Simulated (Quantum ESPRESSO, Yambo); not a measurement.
# A GW chain in Yambo: SnS2 (1T monolayer), part 2 of 2

Aim: the G0W0 gap of SnS2 (1T monolayer) on PBE, step by step.

Quantum ESPRESSO 7.5 and Yambo 5.3.0; PBE and many-body steps on it, plane waves. Known limits of the many-body steps: not at the basis limit; no spin-orbit coupling.

So far. Step 3 (Bands along the symmetry lines): The gap is 1.564 eV, −0.064 eV from the run before at this level. Step 4 (Empty states on the mesh, 6×6×1 mesh, 100 bands): On this mesh the gap is 1.563 eV.

**5. Conversion and set-up**

This step: Yambo 5.3.0; conversion and set-up on PBE, plane waves, norm-conserving pseudopotentials.

The states are converted to the many-body program's format and the q mesh is built.

Run with:

```
(cd o/x.save; p2y > p2y.log; mv SAVE ../..); yambo > setup.log
```

Log:

```text
 Yambo, version 5.3.0

 [02] CORE Variables Setup
 =========================

  [02.01] Unit cells
  ==================

  Cell kind             :  HCP
  Atoms in the cell     :  Sn  S
  number of Sn atoms    :  1
  number of S  atoms    :  2

  List of atomic masses
  Mass of Sn    :  118.7100
  Mass of S     :  32.06000

  List of atomic coordinates    : [cc]
  Sn1       :   0.00000   0.00000  14.17295  order 1
  S1       : -0.16110E-09   4.0422       16.970      order 2
  S2       :   3.50068   2.02112  11.37561  order 3

  Alat factors          :   7.00137   6.06336  28.34589 [a.u.]
  Direct lattice volume :   1203.34    [a.u.]
  Direct lattice vectors:  A[ 1 ]  A[ 2 ]  A[ 3 ]
   A[ 1 ]:   1.0000     -0.62333E-10   0.0000      [iru]
    7.0014     -0.37795E-09   0.0000      [cc]
   A[ 2 ]: -0.500000  1.000000  0.000000  [iru]
  -3.500685  6.063364  0.000000  [cc]
   A[ 3 ]:  0.000000  0.000000  1.000000  [iru]
    0.00000   0.00000  28.34589  [cc]

  Recip. lattice volume :  0.206136 [a.u.]
  Recip. lattice vectors:  B[ 1 ]  B[ 2 ]  B[ 3 ]
   B[ 1 ]:  1.000000  0.500000  0.000000  [iku]
   0.897422  0.518127 -0.000000  [cc]
   B[ 2 ]:  0.62333E-10   1.0000       0.0000      [iku]
   0.55939E-10   1.0363      -0.0000      [cc]
   B[ 3 ]:  0.000000  0.000000  1.000000  [iku]
  -0.000000 -0.000000  0.221661  [cc]

  [02.02] Symmetries
  ==================

  Inversion symmetry    : yes
  Spatial inversion     : yes
  Inversion index       :   7
  K-space Time-reversal : no
  Magnetic symmetries   : no
  Group table correct   : yes
  Symmetries units      :  [cc]

   [S  1]:   1.0000      0.29294E-26   0.0000     -0.13273E-16   1.0000       0.0000       0.0000       0.0000       1.0000
   [S  2]:   1.0000     -0.10796E-09   0.0000     -0.93499E-10  -1.0000       0.0000       0.0000       0.0000      -1.0000
   [S  3]: -0.500000  0.866025  0.000000 -0.866025 -0.500000  0.000000  0.000000  0.000000  1.000000
[...]
[S 11]:  0.500000  0.866025  0.000000  0.866025 -0.500000  0.000000  0.000000  0.000000  1.000000
   [S 12]:  0.500000 -0.866025  0.000000 -0.866025 -0.500000  0.000000  0.000000  0.000000  1.000000

  [02.03] Reciprocal space
  ========================

  nG shells         :   5606
  nG charge         :  125187
  nG WFs            :  18625
  nC WFs            :  15646
  G-vecs. in first 80 shells:  [ Number ]
     1    3    5    7    9   15   27   29   41
    53   55   67   79   81   93   95  101  113
   125  137  149  151  163  175  181  193  205
[...]
787   811   823   835   847   871   873   885
  ...
  Shell energy in first 80 shells:  [ mHa ]
[...]
4583.32      4604.33      4642.78      4688.71      4815.10      4832.20      4856.77      4930.47      4962.15
    5053.30      5120.23      5148.36      5225.27      5330.66      5352.01      5446.37      5527.54      5685.27
[...]
K/Q-points units:
  rlu = crystal or reduced units; cc = cartesian coordinates; iku = interal k-units

  K [1]          [rlu]:  0.000000  0.000000  0.000000
         WF components:  15641
  K [2]          [rlu]:  0.66256E-26  0.16667       0.0000
         WF components:  15646
  K [3]          [rlu]:  0.13251E-25  0.33333       0.0000
         WF components:  15634
  K [4]          [rlu]: -0.99134E-26 -0.50000       0.0000
         WF components:  15632
  K [5]          [rlu]:  0.166667  0.166667  0.000000
         WF components:  15636
  K [6]          [rlu]:  0.166667  0.333333  0.000000
         WF components:  15646
  K [7]          [rlu]:  0.333333  0.333333  0.000000
         WF components:  15642

  [02.05] Energies & Occupations
  ==============================

  [X] === General ===
  [X] Electronic Temperature                        :  0.000000  0.000000 [eV K]
  [X] Bosonic    Temperature                        :  0.000000  0.000000 [eV K]
  [X] Finite Temperature mode                       : no
  [X] El. density                                   :  0.19067E+24 [cm-3]
  [X] Fermi Level                                   : -1.472907 [eV]

  [X] === Gaps and Widths ===
  [X] Conduction Band Min                           :  1.563148 [eV]
  [X] Valence Band Max                              :  0.000000 [eV]
  [X] Filled Bands                                  :  17
  [X] Empty Bands                                   :   18  100
  [X] Direct Gap                                    :  1.797267 [eV]
  [X] Direct Gap localized at k                     :   4
  [X] Indirect Gap                                  :  1.563148 [eV]
  [X] Indirect Gap between kpts                     :   2   4
  [X] Last valence band width                       :  0.560806 [eV]
  [X] 1st conduction band width                     :  1.274001 [eV]

  E @ K [1]:  [eV]
  -128.7679  -84.5429  -84.5429  -84.5401  -20.7563  -20.7563  -20.7233  -20.7001
[...]
occ @ K [1]
[...]
E @ K [2]:  [eV]
[...]
occ @ K [2]
[...]
E @ K [3]:  [eV]
[...]
occ @ K [3]
[...]
E @ K [4]:  [eV]
[...]
occ @ K [4]
[...]
E @ K [5]:  [eV]
[...]
occ @ K [5]
[...]
E @ K [6]:  [eV]
[...]
occ @ K [6]
[...]
E @ K [7]:  [eV]
[...]
occ @ K [7]
[...]
0.000000  0.000000  0.000000  0.000000  0.000000  0.000000  0.000000  0.000000
   0.000000  0.000000  0.000000  0.000000  0.000000  0.000000  0.000000  0.000000

 [03] Transferred momenta grid and indexing
 ==========================================

 IBZ Q-points                                      :   7
 BZ  Q-points                                      :   36

 K/Q-points units:
 rlu = crystal or reduced units; cc = cartesian coordinates; iku = interal k-units

 Q [1]          [rlu]:  0.000000  0.000000  0.000000
 Q [2]          [rlu]: -0.25544E-17  0.16667       0.0000
 Q [3]          [rlu]: -0.51087E-17  0.33333       0.0000
 Q [4]          [rlu]:  0.76631E-17 -0.50000       0.0000
 Q [5]          [rlu]:  0.166667  0.166667  0.000000
 Q [6]          [rlu]:  0.166667  0.333333  0.000000
 Q [7]          [rlu]:  0.333333  0.333333  0.000000

  [03.01] X indexes
  =================

   [03.01.01] Sigma indexes
   ========================

 [06] Game Over & Game summary
```

**6. Screening and self-energy, 6×6×1 mesh, 100 bands, screening to 108.8 eV**

G0W0 replaces the xc potential by the self-energy, built once from these orbitals. Only a window of levels is corrected, while the sums run over the empty bands that the input names.

This step: G0W0 on PBE, plane waves, norm-conserving pseudopotentials.

Input file gw1.in:

```
HF_and_locXC
gw0
dyson
ppa
em1d
rim_cut
rim_w
RandQpts= 3000000
RandGvec= 100 RL
CUTGeo= "slab z"
RandGvecW= 9 RL
EXXRLvcs= 84 Ry
VXCRLvcs= 336 Ry
Chimod= "HARTREE"
% BndsRnXp
 1 | 100 |
%
NGsBlkXp= 8 Ry
% LongDrXp
 1 | 1 | 0 |
%
% GbndRnge
 1 | 100 |
%
DysSolver= "n"
ExtendOut
PPAPntXp= 27.21138 eV
% QPkrange
 2 | 2 | 16 | 19 |
 4 | 4 | 16 | 19 |
 1 | 1 | 16 | 19 |
%
```

Run with:

```
OMP_NUM_THREADS=2 mpirun -n 4 yambo -F gw1.in -J gw1 -C gw1 > gw1.log
```

Log:

```text
 Yambo, version 5.3.0

 [02] CORE Variables Setup
 =========================

  [... cell, symmetries and grids as in the set-up ...]

  [02.05] Energies & Occupations
  ==============================

  [X] === General ===
  [X] Electronic Temperature                        :  0.000000  0.000000 [eV K]
  [X] Bosonic    Temperature                        :  0.000000  0.000000 [eV K]
  [X] Finite Temperature mode                       : no
  [X] El. density                                   :  0.19067E+24 [cm-3]
  [X] Fermi Level                                   : -1.472907 [eV]

  [X] === Gaps and Widths ===
  [X] Conduction Band Min                           :  1.563148 [eV]
  [X] Valence Band Max                              :  0.000000 [eV]
  [X] Filled Bands                                  :  17
  [X] Empty Bands                                   :   18  100
  [X] Direct Gap                                    :  1.797267 [eV]
  [X] Direct Gap localized at k                     :   4
  [X] Indirect Gap                                  :  1.563148 [eV]
  [X] Indirect Gap between kpts                     :   2   4
  [X] Last valence band width                       :  0.560806 [eV]
  [X] 1st conduction band width                     :  1.274001 [eV]

 [03] Transferred momenta grid and indexing
 ==========================================

 IBZ Q-points                                      :   7
 BZ  Q-points                                      :   36

 K/Q-points units:
 rlu = crystal or reduced units; cc = cartesian coordinates; iku = interal k-units

 Q [1]          [rlu]:  0.000000  0.000000  0.000000
 Q [2]          [rlu]: -0.25544E-17  0.16667       0.0000
 Q [3]          [rlu]: -0.51087E-17  0.33333       0.0000
 Q [4]          [rlu]:  0.76631E-17 -0.50000       0.0000
 Q [5]          [rlu]:  0.166667  0.166667  0.000000
 Q [6]          [rlu]:  0.166667  0.333333  0.000000
 Q [7]          [rlu]:  0.333333  0.333333  0.000000

 [04] Coloumb potential Random Integration (RIM)
 ===============================================

 Performing RIM of v_slab

  [04.01] RIM initialization
  ==========================

  * Diagonal components only detected *

  8 x (sBL volume)        :  0.045808 [a.u.]
  sBZ random points       :  3000000
  Points outside the sBZ  :  24000829
  RL volume               :  0.206136 [a.u.]
  Integrated volume       :  0.206128 [a.u.]

  [04.02] RIM integrals
  =====================

  Gamma point sphere radius             :  0.040553 [a.u.]
  Points outside the sphere             :  2398884
  [Int_sBZ(q=0) 1/q^2]*(Vol_sBZ)^(-1/3) =:  7.515217
                                 should be <:  7.795600

  Summary of Coulomb integrals for non-metallic bands |Q|[au] RIM/Bare

  Q [1] 0.100000E-4 0.964033 * Q [2] 0.172709 1.009679
  Q [5] 0.299141 1.028084 * Q [3] 0.345418 1.025441
  Q [6] 0.456945 1.018153 * Q [4] 0.518127 1.014935
  Q [7] 0.598282 1.011400
  Non-periodic chartesian directions : none
  Optical renormalization            :  28.34589 [au]
  Polarizability dimension           : length

 [05] Coloumb potential CutOffslab
 =================================

 Cut directionsZ
 Slab Cutoff:Z
 Symmetry test passed : yes

 [06] Dipoles
 ============

  [06.01] Setup: observables and procedures
  =========================================

  [WARNING] [x,Vnl] slows the Dipoles computation. To neglect it rename the ns.kb_pp file

 [07] Dynamic Dielectric Matrix (PPA)
 ====================================

 [WR./gw1//ndb.pp]---------------------------------------------------------------
  Brillouin Zone Q/K grids (IBZ/BZ)                :    7   36    7   36
  RL vectors                                       :  18639 [WF]
  Coulomb cutoff potential                         : slab z
  Electronic Temperature                           :  0.000000 [K]
  Bosonic    Temperature                           :  0.000000 [K]
  PPA    diel. fun.  energies                      : Perdew, Burke & Ernzerhof(X)+Perdew, Burke & Ernzerhof(C)
  wavefunctions                                    : Perdew, Burke & Ernzerhof(X)+Perdew, Burke & Ernzerhof(C)
  Global Gauge                                     : length
  X matrix size                                    :   475
  X band range                                     :    1  100
  X e/h energy range                               : -1.000000 -1.000000 [eV]
  X Time ordering                                  : R
  X Hxc Kernel                                     : HARTREE
  X Drude frequency                                :  0.000000  0.000000
  X poles                                          :  100.0000 [o/o]
  RL vectors in the sum                            :  18639
  [r,Vnl] included                                 : yes
  Field direction                                  :  0.707107E-5  0.707107E-5   0.00000
  BZ energy Double Grid                            : no
  BZ energy DbGd points                            : 0
  BZ Q point size factor                           : -1.000000
  X Optical Averaged directions                    : none

 [08] Local Exchange-Correlation + Non-Local Fock
 ================================================

 [VXC] Plane waves :  125187
 [EXS] Plane waves :  15665

 QP @ state[ 1 ] K range:  1  2
 QP @ state[ 1 ] b range:  16  19
 QP @ state[ 2 ] K range:   4   4
 QP @ state[ 2 ] b range:  16  19

 [xc] Functional : Perdew, Burke & Ernzerhof(X)+Perdew, Burke & Ernzerhof(C)
 [xc] LIBXC used to calculate xc functional
  PP Number of Atomic Species                      :  2
  NLCC RL compoments                               :  125187
  PP Number of Atomic Species                      :  2
  NLCC RL compoments                               :  125187

 [xc] E_xc :  -22.34428 [Ha]
      E_xc :  -44.68856 [Ry]

  Local XC kind (lXC) : Perdew, Burke & Ernzerhof(X)+Perdew, Burke & Ernzerhof(C)
  Non-Local XC kind (nlXC) : Hartree-Fock

  Corrections @ K [1] :  [eV]
 <16|nlXC|16> = -16.03659  0.50927E-17 <16|lXC|16> = -13.56242  0.23602E-15
 <17|nlXC|17> = -16.03659 -0.11821E-16 <17|lXC|17> = -13.56242  0.59005E-16
 <18|nlXC|18> = -9.232402  0.10602E-17 <18|lXC|18> = -12.72255 -0.94408E-16
 <19|nlXC|19> = -6.687058  0.22423E-17 <19|lXC|19> = -10.93137 -0.94408E-16

  Corrections @ K [2] :  [eV]
 <16|nlXC|16> = -15.66432 -0.54160E-17 <16|lXC|16> = -12.40260 -0.37763E-15
 <17|nlXC|17> = -15.99623 -0.56588E-17 <17|lXC|17> = -13.50484  0.23602E-16
 <18|nlXC|18> = -9.729497 -0.47744E-18 <18|lXC|18> = -13.51639 -0.18882E-15
 <19|nlXC|19> = -6.545600 -0.12404E-17 <19|lXC|19> = -10.89920 -0.47204E-16

  Corrections @ K [4] :  [eV]
 <16|nlXC|16> = -15.91791 -0.30249E-17 <16|lXC|16> = -12.81513  0.14161E-15
 <17|nlXC|17> = -15.98393 -0.16357E-17 <17|lXC|17> = -13.33579 -0.47204E-16
 <18|nlXC|18> = -9.005317  0.45654E-18 <18|lXC|18> = -12.41370 -0.20062E-15
 <19|nlXC|19> = -6.372514 -0.42278E-18 <19|lXC|19> = -10.74007 -0.18729E-28

 [09] Dyson equation: Newton solver
 ==================================

  [09.01] RIM-W interpolation
  ===========================

  [WARNING] RIM-W works only for 2D semiconductors with slab cutoff
  Found compatible q grid: 2D
  q_min[ 1 ]:  0.16667      0.18334E-11   0.0000     [rlu]
   0.166667  0.083333  0.000000 [iku]
  q_min[ 2 ]:  0.25544E-17  0.16667       0.0000     [rlu]
   0.10389E-10  0.16667       0.0000     [iku]
  G-vectors :   9
  G-vectors loaded:   63
  Number of interpolated frequencies:  2

  Evaluating coefficients q = 0
  Evaluating coefficients q = 0

  [09.02] RIM-W integrals
  =======================

  8 x (sBL volume)        :  0.045808 [a.u.]
  sBZ random points       :  3000000
  Points outside the sBZ  :  24000829
  RL volume               :  0.206136 [a.u.]
  Integrated volume       :  0.206128 [a.u.]

  [09.03] RIM integrals
  =====================

  Comparison between head Wc = W - v averages: < Wc > [au] RIM-W/RIM

   < -Wc [Q = 1] > 0.287022E-1 0.269432E-4 * < -Wc [Q = 2] > 0.005036 0.004860
   < -Wc [Q = 3] > 0.957740E-3 0.940105E-3 * < -Wc [Q = 4] > 0.330983E-3 0.327331E-3
   < -Wc [Q = 5] > 0.001386 0.001358 * < -Wc [Q = 6] > 0.469621E-3 0.464894E-3
   < -Wc [Q = 7] > 0.228788E-3 0.227623E-3

  Comparison between head Wc = W - v averages: < Wc > [au] RIM-W/RIM

   < -Wc [G = 1,G`=0] > 0.287022E-1 0.269432E-4 * < -Wc [G = 2,G`=0] >-0.001883 0.000000
   < -Wc [G = 3,G`=0] >-0.001883 0.000000 * < -Wc [G = 4,G`=0] > 0.746123E-5  0.00000
   < -Wc [G = 5,G`=0] > 0.747895E-5  0.00000 * < -Wc [G = 6,G`=0] > 0.135948E-3  0.00000
   < -Wc [G = 7,G`=0] > 0.135928E-3  0.00000 * < -Wc [G = 8,G`=0] >-0.291924E-4  0.00000
   < -Wc [G = 9,G`=0] >-0.291909E-4  0.00000

 [10] G0W0 (W PPA)
 =================

 [  GW  ] Bands range     :    1  100
 [GW/PPA] G damping       :  0.100000 [eV]

 QP @ state[ 1 ] K range:  1  2
 QP @ state[ 1 ] b range:  16  19
 QP @ state[ 2 ] K range:   4   4
 QP @ state[ 2 ] b range:  16  19

  Sc/G bands                                       :    1  100
  Sc/G damping                                     :  0.100000 ev
  Sc bands terminator                              : no
  Sx RL components                                 :  15665

  QP @ state[ 1 ] K range                          :  1  2
  QP @ state[ 1 ] b range                          :  16  19
  QP @ state[ 2 ] K range                          :   4   4
  QP @ state[ 2 ] b range                          :  16  19
  GF energies kind                                 : Perdew, Burke & Ernzerhof(X)+Perdew, Burke & Ernzerhof(C)
  GF WF`s kind                                     : Perdew, Burke & Ernzerhof(X)+Perdew, Burke & Ernzerhof(C)
  Xs energies kind                                 : Perdew, Burke & Ernzerhof(X)+Perdew, Burke & Ernzerhof(C)
  Xs WF`s kind                                     : Perdew, Burke & Ernzerhof(X)+Perdew, Burke & Ernzerhof(C)

 [14] Game Over & Game summary
```

This step gave:

* G0W0 gap on the points computed: 3.117 eV
* starting gap on the mesh: 1.563 eV
* k of the valence top: 0, 0.1667, 0
* k of the conduction bottom: 0, -0.5, 0
* least direct G0W0 gap on the computed points: 3.400 eV
* Z at the valence top: 0.7561
* Z at the conduction bottom: 0.7826

The gap on the mesh goes from 1.56 eV to 3.12 eV, a correction of +1.55 eV. The start differs from the 1.63 eV found before because the two sample other k points.

Limits: finite bands, cutoff and mesh; no spin-orbit coupling. v1 is the top filled band, c1 the lowest empty one. The levels before and after the correction (eV, zero at the valence-band top of each column):

```
           conduction bottom  valence top
Kohn-Sham               1.56         0.00
     G0W0               3.12         0.00
```

```
                    level  energy (eV)
Kohn-Sham  (0 0.167 0) v2       -0.613
Kohn-Sham  (0 0.167 0) v1        0.000
Kohn-Sham  (0 0.167 0) c1        2.837
Kohn-Sham  (0 0.167 0) c2        4.634
Kohn-Sham   (0 -0.5 0) v2       -0.429
Kohn-Sham   (0 -0.5 0) v1       -0.234
Kohn-Sham   (0 -0.5 0) c1        1.563
Kohn-Sham   (0 -0.5 0) c2        4.796
     G0W0  (0 0.167 0) v2       -0.844
     G0W0  (0 0.167 0) v1        0.000
     G0W0  (0 0.167 0) c1        4.515
     G0W0  (0 0.167 0) c2        6.137
     G0W0   (0 -0.5 0) v2       -0.613
     G0W0   (0 -0.5 0) v1       -0.283
     G0W0   (0 -0.5 0) c1        3.117
     G0W0   (0 -0.5 0) c2        6.277
```

**7. Where the time went**

Times are wall times on the hardware named with each run, good to a factor of about two.

```
                          step     time  memory (GiB)
                  ground state     19 s           1.1
bands along the symmetry lines     11 s          0.97
      empty states on the mesh     22 s           1.0
```

**8. What came out**

```yaml
pbe_gap: 1.56 eV, indirect
g0w0_gap_on_the_mesh: 3.12 eV
gw_settings: 6×6×1 mesh, 100 bands, screening to 108.8 eV, Godby-Needs plasmon pole
known_limits: not at the basis limit; no spin-orbit coupling
```

What this shows: G0W0 moves the gap on the mesh from 1.56 eV to 3.12 eV (+1.55 eV), with Z of 0.76 and 0.78 at the edges. Only 3 of the mesh's irreducible points were corrected, so a valley elsewhere could overtake. The dearest step here is «screening and self-energy». Bands and cutoff are finite, so the gap is not at the basis limit. The miss can reach some tenths of an eV and take either sign; the mesh is an error of its own. In the G0W0 run levels were corrected at 3 k points alone, so a gap called «on the mesh» is the least over those, and an edge elsewhere would be missed. The many-body steps are scalar-relativistic: spin-orbit coupling is not in them.

[Paths, hosts, dates, memory and timing lines, banners, echoed tables and standing remarks are left out of the program output.]

[Logs are printed without paths, hosts, clocks, repeated set-up lines and the standing remarks that a program may print on its own settings, such as how far it seeks lower states.]

[Runs of the session that timed out or met a known fault of the program may be left out.]

[Hosts, paths, dates, database ids (printed as entryN), source tags and the programs' standing remarks are cut or masked in the printed files.]
